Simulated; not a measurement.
# The 1T-HfS2 bilayer (AA) between two gates, part 3 of 3

Aim: charge, voltage and capacitance of the 1T-HfS2 bilayer (AA) in a field-effect set-up.

Plane-wave DFT, PBE-D3(BJ), built-in PAW.

So far. Step 7 (Gated layer, added electrons -3×10¹³ per cm²): Against the uncharged case this takes -1.44 V.

### Step 8. Gated layer, added electrons 10×10¹³ per cm²

input.yaml

```yaml
crystal:
  lattice:
    - [3.6117833214, 0.0, 0.0]
    - [-1.8058916607, 3.1278961093, 0.0]
    - [0.0, 0.0, 48.1093453701]
  atoms:
    - { symbol: S, position: [0.6666666667, 0.3333333333, 0.4094838508] }
    - { symbol: Hf, position: [0.0, 0.0, 0.4397903415] }
    - { symbol: S, position: [0.3333333333, 0.6666666667, 0.4700326673] }
    - { symbol: S, position: [0.6666666667, 0.3333333333, 0.5299673327] }
    - { symbol: Hf, position: [0.0, 0.0, 0.5602096585] }
    - { symbol: S, position: [0.3333333333, 0.6666666667, 0.5905161492] }
  periodic: [true, true, false]
  symmetry: { detect: true }
total_charge: -0.112972
kpoints:
  mp_grid: { grid: [36, 36, 1] }
  band_path:
    path: [[0, 0, 0], [0.5, 0, 0], [0.33333333, 0.33333333, 0], [0, 0, 0]]
    npoints: 16
hamiltonian:
  xc: pbe
  dispersion: d3bj
scf:
  occupations: { method: fermi_dirac, width: 0.05 }
  convergence: { dr2_threshold: 1.0e-10 }
output:
  forces: true
  eigenvalues: true
  dos: { projected: true, e_range: [-3, 3], de: 0.01 }
  write_potential: true
  write_density: true
  volumetric_format: npy
  elf: true
external_charges:
  - { charge: 0, barrier: 10, axis: 3, height: 30.909, sigma: 0.25 }
  - { charge: 0.056486, axis: 3, height: 32.409, sigma: 0.33 }
  - { charge: 0, barrier: 10, axis: 3, height: 17.2, sigma: 0.25 }
  - { charge: 0.056486, axis: 3, height: 15.7, sigma: 0.33 }
```

Run with:

```
> dft run input.yaml --threads 4 --pin off --max-ram 6144MiB --backend cpu --events-out ev --progress --plain --runs-dir out
```

Numbers of over 12 decimals in the logs are rounded to 6 here.

Log:

```text
[...]
Crystal: 6 atoms, lattice volume = 543.505 Å³
Basis set: ecut = 420 eV, 10481 PW (Γ), exchange–correlation on 50×50×648 points (8 copies of the dense FFT grid, shifted against one another)
Bands: 46, of which v1, the nominal top of the filled ones, is band 38 counted from 1 (37 counted from 0)
Symmetry: 6 space group operations
k-points: 127 of 1296 (time reversal used)
[...]
--- Band table (eV; the first three rows and the last of 127) ---
  k-point 0: bands = [... 34 lower, -3.4394, -3.4394, -3.3547, -3.3547, -1.3023, -1.3023, -1.2753, -1.2753, ... 4 higher]
  k-point 1: bands = [... 34 lower, -3.5019, -3.4660, -3.4201, -3.3789, -1.2934, -1.2714, -1.2648, -1.2435, ... 4 higher]
  k-point 2: bands = [... 34 lower, -3.6507, -3.5958, -3.5399, -3.4471, -1.2805, -1.2492, -1.1834, -1.1545, ... 4 higher]
  k-point 126: bands = [... 34 lower, -5.4083, -5.2028, -5.2028, -5.0730, -0.5765, -0.4687, 0.1337, 0.1337, ... 4 higher]
[key lines of the parts left out:]
SCF converged after 12 iterations
Free energy (F): -35062.394950 eV
Fermi energy:    -2.151094 eV
```

Wall time 4.6 min (4 threads of Arm Neoverse N1, shared host); peak memory 2.4 GiB; 18 min of CPU time.

Running mean over a fixed 2.5 Å (it still follows the layers) of the planar mean; beyond a gate it holds the 10 eV model barrier. The electron's electrostatic potential energy less the Fermi level by z:

z (Å), electron's electrostatic potential energy less the Fermi level (eV) and a bar from the least value:
```
        4       12.2 ##############################
        6       12.2 ##############################
        8       12.2 ##############################
       10       12.2 ##############################
       12       12.2 ##############################
       14       12.2 ##############################
       16       12.1 ##############################
       18        4.8 ###################
       20       -6.1 ##
       22       -7.6 
       24        0.7 #############
       26       -7.1 #
       28       -6.7 #
       30        4.1 ##################
       32       11.8 ##############################
       34       12.2 ##############################
       36       12.2 ##############################
       38       12.2 ##############################
       40       12.2 ##############################
       42       12.2 ##############################
       44       12.2 ##############################
```

Against the uncharged case this takes +3.46 V.

### Step 9. Gated layer, added electrons -10×10¹³ per cm²

input.yaml, as its differences from that of step 8:

```diff
@@ -14,3 +14,3 @@
   symmetry: { detect: true }
-total_charge: -0.112972
+total_charge: 0.112972
 kpoints:
@@ -36,4 +36,4 @@
   - { charge: 0, barrier: 10, axis: 3, height: 30.909, sigma: 0.25 }
-  - { charge: 0.056486, axis: 3, height: 32.409, sigma: 0.33 }
+  - { charge: -0.056486, axis: 3, height: 32.409, sigma: 0.33 }
   - { charge: 0, barrier: 10, axis: 3, height: 17.2, sigma: 0.25 }
-  - { charge: 0.056486, axis: 3, height: 15.7, sigma: 0.33 }
+  - { charge: -0.056486, axis: 3, height: 15.7, sigma: 0.33 }
```

Log:

```text
[...]
Crystal: 6 atoms, lattice volume = 543.505 Å³
Basis set: ecut = 420 eV, 10481 PW (Γ), exchange–correlation on 50×50×648 points (8 copies of the dense FFT grid, shifted against one another)
Bands: 46, of which v1, the nominal top of the filled ones, is band 38 counted from 1 (37 counted from 0)
Symmetry: 6 space group operations
k-points: 127 of 1296 (time reversal used)
[...]
--- Band table (eV; the first three rows and the last of 127) ---
  k-point 0: bands = [... 34 lower, -9.0877, -9.0877, -9.0034, -9.0034, -6.9792, -6.9792, -6.9521, -6.9521, ... 4 higher]
  k-point 1: bands = [... 34 lower, -9.1461, -9.1146, -9.0687, -9.0278, -6.9698, -6.9482, -6.9407, -6.9199, ... 4 higher]
  k-point 2: bands = [... 34 lower, -9.2659, -9.2234, -9.1891, -9.0967, -6.9552, -6.9222, -6.8596, -6.8298, ... 4 higher]
  k-point 126: bands = [... 34 lower, -11.0174, -10.8000, -10.8000, -10.7050, -6.2432, -6.1345, -5.5149, -5.5149, ... 4 higher]
[key lines of the parts left out:]
SCF converged after 14 iterations
Free energy (F): -35061.123122 eV
Fermi energy:    -9.127270 eV
```

Wall time 5.4 min (4 threads); peak memory 2.4 GiB.

Against the uncharged case this takes -3.51 V.

### Step 10. The series together

This step: plane-wave DFT, PBE-D3(BJ), built-in PAW; charging by gates.

The potential behind each gate is read from every run and counted from the uncharged case.

Voltage on the gate against the layer's Fermi level, from the uncharged case, mean of the two gates. The gate voltage by added electrons:

| added electrons (10¹³ per cm²) | gate voltage (V) |
| --- | --- |
| -10.00 | -3.51 |
| -3.00 | -1.44 |
| -1.00 | -0.799 |
| 0.00 | 0 |
| 1.00 | 0.792 |
| 3.00 | 1.42 |
| 10.00 | 3.46 |

Charge step over voltage step between neighbouring densities. Total capacitance against added electrons:

| added electrons (10¹³ per cm²) | total capacitance (µF/cm²) |
| --- | --- |
| -6.50 | 5.41 |
| -2.00 | 5.03 |
| -0.50 | 2.00 |
| 0.50 | 2.02 |
| 2.00 | 5.12 |
| 6.50 | 5.48 |

By hand: 10¹³ electrons per cm² are 0.001 e/Å², which by Gauss's law end a field of 0.181 V/Å. At 10×10¹³ holes per cm², shared by two gates, the field towards a gate is 0.905 V/Å, which over the 4 Å from the outer atoms would drop 3.62 V; the run needs 3.51 V.

### Step 11. A changed input

This step: plane-wave DFT, PBE-D3(BJ), built-in PAW.

A run with a changed input: it repeats the earlier run at 1 × 10¹³ added electrons per cm² with scf.eigensolver.kind to davidson and basis.precision to f64.

input.yaml, the sections that differ from step 9:

```yaml
total_charge: -0.011298
kpoints:
  mp_grid: { grid: [36, 36, 1] }
scf:
  occupations: { method: fermi_dirac, width: 0.05 }
  convergence: { dr2_threshold: 1.0e-10 }
  eigensolver: { kind: davidson }
output:
  forces: true
  eigenvalues: true
  write_potential: true
  write_density: true
  volumetric_format: npy
external_charges:
  - { charge: 0, barrier: 10, axis: 3, height: 30.909, sigma: 0.25 }
  - { charge: 0.005649, axis: 3, height: 32.409, sigma: 0.33 }
  - { charge: 0, barrier: 10, axis: 3, height: 17.2, sigma: 0.25 }
  - { charge: 0.005649, axis: 3, height: 15.7, sigma: 0.33 }
basis:
  precision: f64
# crystal, hamiltonian: as in step 9
```

Log:

```text
[...]
Crystal: 6 atoms, lattice volume = 543.505 Å³
Basis set: ecut = 420 eV, 10481 PW (Γ), exchange–correlation on 50×50×648 points (8 copies of the dense FFT grid, shifted against one another)
Bands: 46, of which v1, the nominal top of the filled ones, is band 38 counted from 1 (37 counted from 0)
Symmetry: 6 space group operations
k-points: 127 of 1296 (time reversal used)
[...]
SCF iter  14: F=-35062.033296 eV  HF=-35062.033296 eV  |F-HF|=1.09e-9  |Δ(HF+E_count)|=   1.48e-9  Δρ=6.59e-8  dr2=2.80e-11  ethr=1.48e-12 (applied; sched 1.00e-12)  ⟨swp⟩=3.0  Hψ=11441  notcnv=0
the search or the solves at the SCF's close seem to have found levels that the self-consistency loop had missed (the run counts 2). By its estimate they hold under 1e-12 electrons; where the run keeps them, the occupations were computed again with them
SCF 1 converged in 14 iterations: F = -35062.033296 eV  dr2 = 2.80e-11
  Residual-converged pass: ⟨swp⟩=10.3  Hψ=39567  notcnv=0  max |occ|·‖R‖ = 9.9e-9 eV (tolerance 1.0e-8 eV)  dr2=4.41e-11  dr2_onsite=4.18e-12  max |Δocc| = 1.6e-8
[...]
SCF converged after 14 iterations
Free energy (F): -35062.033296 eV
[...]
Internal energy: -35062.031034 eV  (E = F + TS)
E sigma→0 (E₀):  -35062.032165 eV
Entropy (-TS):   -0.002261 eV (-0.377 meV/atom)
Fermi energy:    -4.824019 eV
[...]
--- Forces (eV/Å), atoms and charges each counted from 1 ---
  atom   1  S      0.00000000     0.00000000     0.07003595
  atom   2  Hf     0.00000000    -0.00000000     0.02767178
  atom   3  S     -0.00000000    -0.00000000    -0.00086140
  atom   4  S      0.00000000     0.00000000     0.00085659
  atom   5  Hf    -0.00000000     0.00000000    -0.02767658
  atom   6  S     -0.00000000    -0.00000000    -0.07013271
  external charge   1     0.00000000     0.00000000     0.09434240
  external charge   2     0.00000000     0.00000000    -0.00025514
  external charge   3     0.00000000     0.00000000    -0.09423754
  external charge   4     0.00000000     0.00000000     0.00025514
  max |Σ_I F_I| component, the external charges' with the atoms': 1.49e-6 eV/Å
--- Band table (eV; the first three rows and the last of 127) ---
  k-point 0: bands = [... 34 lower, -5.9563, -5.9563, -5.8717, -5.8717, -3.8505, -3.8505, -3.8235, -3.8235, ... 4 higher]
  k-point 1: bands = [... 34 lower, -6.0177, -5.9832, -5.9375, -5.8963, -3.8411, -3.8193, -3.8123, -3.7913, ... 4 higher]
  k-point 2: bands = [... 34 lower, -6.1522, -6.1092, -6.0580, -5.9653, -3.8269, -3.7949, -3.7306, -3.7013, ... 4 higher]
  k-point 126: bands = [... 34 lower, -7.9113, -7.7176, -7.7176, -7.5863, -3.1197, -3.0123, -2.3971, -2.3971, ... 4 higher]
```

Elapsed: 6.6 min, on 4 threads; peak memory 1.9 GiB.

Numbers from this step:

```
energy at zero smearing                                                             : -35062.0322 eV
potential beyond the upper barrier and gate, less the barrier, from the Fermi level : 4.824 eV
```

Force by atom:

| atom | x (eV/Å) | y (eV/Å) | z (eV/Å) | size |
| --- | --- | --- | --- | --- |
| S1 | 0.0000 | 0.0000 | 0.0700 | 0.0700 |
| Hf2 | 0.0000 | 0.0000 | 0.0277 | 0.0277 |
| S3 | 0.0000 | 0.0000 | -0.0009 | 0.0009 |
| S4 | 0.0000 | 0.0000 | 0.0009 | 0.0009 |
| Hf5 | 0.0000 | 0.0000 | -0.0277 | 0.0277 |
| S6 | 0.0000 | 0.0000 | -0.0701 | 0.0701 |

| quantity | this run | earlier run | difference |
| --- | --- | --- | --- |
| potential beyond the upper barrier and gate, less the barrier, from the Fermi level (eV) | 4.824 | 4.824 | 0 |

Nothing in the table moves by 0.01 in its unit.

### Step 12. A changed input

This step: plane-wave DFT, PBE-D3(BJ), built-in PAW, but for the change named below.

Another changed input: it repeats the earlier run at 1 × 10¹³ added electrons per cm² with hamiltonian.hubbard to sites: [species: Hf, l: d, u_eff: 1.0], double_counting: fll and kpoints.mp_grid.shift to [0.5, 0.5, 0.0].

input.yaml, as its differences from that of step 11:

```diff
@@ -16,3 +16,3 @@
 kpoints:
-  mp_grid: { grid: [36, 36, 1] }
+  mp_grid: { grid: [36, 36, 1], shift: [0.5, 0.5, 0.0] }
 hamiltonian:
@@ -20,2 +20,3 @@
   dispersion: d3bj
+  hubbard: { sites: [{ species: Hf, l: d, u_eff: 1.0 }], double_counting: fll }
 scf:
@@ -23,3 +24,2 @@
   convergence: { dr2_threshold: 1.0e-10 }
-  eigensolver: { kind: davidson }
 output:
@@ -35,3 +35 @@
   - { charge: 0.005649, axis: 3, height: 15.7, sigma: 0.33 }
-basis:
-  precision: f64
```

Log:

```text
Warning: crystal.symmetry: narrowed to the stabiliser of the k-point mesh — unitary ops 6 → 2; excluded 4 operations that carry a point of the 36×36×1 mesh (shift [0.5, 0.5, 0]) off the mesh (the run samples exactly the mesh kpoints.mp_grid names, as under crystal.symmetry.detect: false, and its converged state has the mesh's symmetry, not the crystal's; ε∞, the Born charges and the force constants of a linear response (`dielectric:` by the response, `phonons.method: dfpt`) are averaged over those of the crystal's operations that the state keeps within a tolerance, where `mesh_tensors`, `unaveraged_element` or `gamma_mean_max_change_ev_ang2` stands beside them; [rest of the remark cut]
S: projections on atomic orbitals take those of the free atom [Ne] 3s2 3p4, of charge +0.00 (hamiltonian.pseudopotentials.projection_atoms); the dataset's partial waves leave at most 1.6e-7 of an orbital's norm unspanned inside its sphere
Hf: projections on atomic orbitals take those of the free atom [Kr 4d10] 4f14 5s2 5p6 5d2 6s2, of charge +0.00 (hamiltonian.pseudopotentials.projection_atoms); the dataset's partial waves leave at most 4.9e-5 of an orbital's norm unspanned inside its sphere
Engine: dft, aarch64-unknown-linux-gnu
Pseudopotentials: kind: paw
Pseudopotential: S, paw, valence charge 6, recommended cutoff 420 eV (normal), S.paw
Pseudopotential: Hf, paw, valence charge 26, recommended cutoff 420 eV (normal), Hf.paw
Functional definition: PBE
  parameter kappa = 0.804
  parameter beta = 0.066725
  exchange = pbe_x(kappa = kappa, mu = beta*pi^2/3)
  correlation = pbe_c(beta = beta)
Error: memory limit exceeded: the `scf loop` phase needs 6.07 GiB against the run's memory maximum of 6.00 GiB; largest carriers: hubbard atomic tables 2.71 GiB, wavefunctions 2.49 GiB, unmodelled-tail allowance 0.36 GiB, plane-wave basis 0.21 GiB, ion tables 0.08 GiB; this run sums exchange and correlation above basis.xc_grid: 1 (its plan line states the level, which a resume's fixed deck keeps): xc box scratch, whe [...]
with nothing else changed it takes a maximum of at least 6.08 GiB, with nothing to spare, and 6.68 GiB leaves up to a tenth: --max-ram 6.68GiB where that set the maximum, else more of the term that did, and with no share typed, where 6.68 GiB is over 0.88 of the host's memory or its container's limit, a share of 0.88 or more that holds the maximum too (--max-ram-frac F), where one does; The budget is ten elevenths of [...]
```

It took 9.9 s on 4 threads; peak memory 3.3 GiB.

The program refused the input before any cycle.

The program's message: “Error: memory limit exceeded: the `scf loop` phase needs 6.07 GiB against the run's memory maximum of 6.00 GiB; largest carriers: hubbard atomic tables 2.71 GiB, wavefunctions 2.49 GiB, unmodelled-tai …”

### Step 13. Results

```
gap with uncharged gates                      : 1.13 eV
gate voltage at 10×10¹³ holes per cm²         : -3.51 V
gate voltage at 10×10¹³ electrons per cm²     : +3.46 V
total capacitance near 6.5×10¹³ holes per cm² : 5.41 µF/cm²
```

Putting 10×10¹³ holes per cm² on the layer takes -3.51 V on the gates; how far the Fermi level moves against the bands is taken for single layers without spin and with an even electron count alone. Between the first holes and the first electrons the voltage runs over 1.59 V: the drop across the plates for that charge, plus the way of the Fermi level through the region of the 1.13 eV gap. The zero of the voltage lies where the smearing puts the uncharged Fermi level. Plates 4 Å apart on both sides would give 4.43 µF/cm² in vacuum; the computed total runs from 2.0 to 5.48 µF/cm². A value over that of the plates means that the screening charge has its centre outside the outer atoms; a low density of states works the other way. Few carriers sample few k-points, so the slopes at the lowest densities depend on the mesh and on the temperature. The gates are charged sheets behind model barriers, not atoms. Spin-orbit coupling is left out, which matters for the bands of elements this heavy.

[Logs are printed without paths, hosts, clocks, repeated set-up lines and the standing remarks that a program may print on its own settings, such as how far it seeks lower states.]

[Hosts, paths, dates, database ids (printed as entryN), source tags and the programs' standing remarks are cut or masked in the printed files.]

[Maps of the electrostatic potential energy from the program leave out the sawtooth potential of an applied field or a dipole correction, so their vacuum need not be flat; planar profiles and work functions include it.]
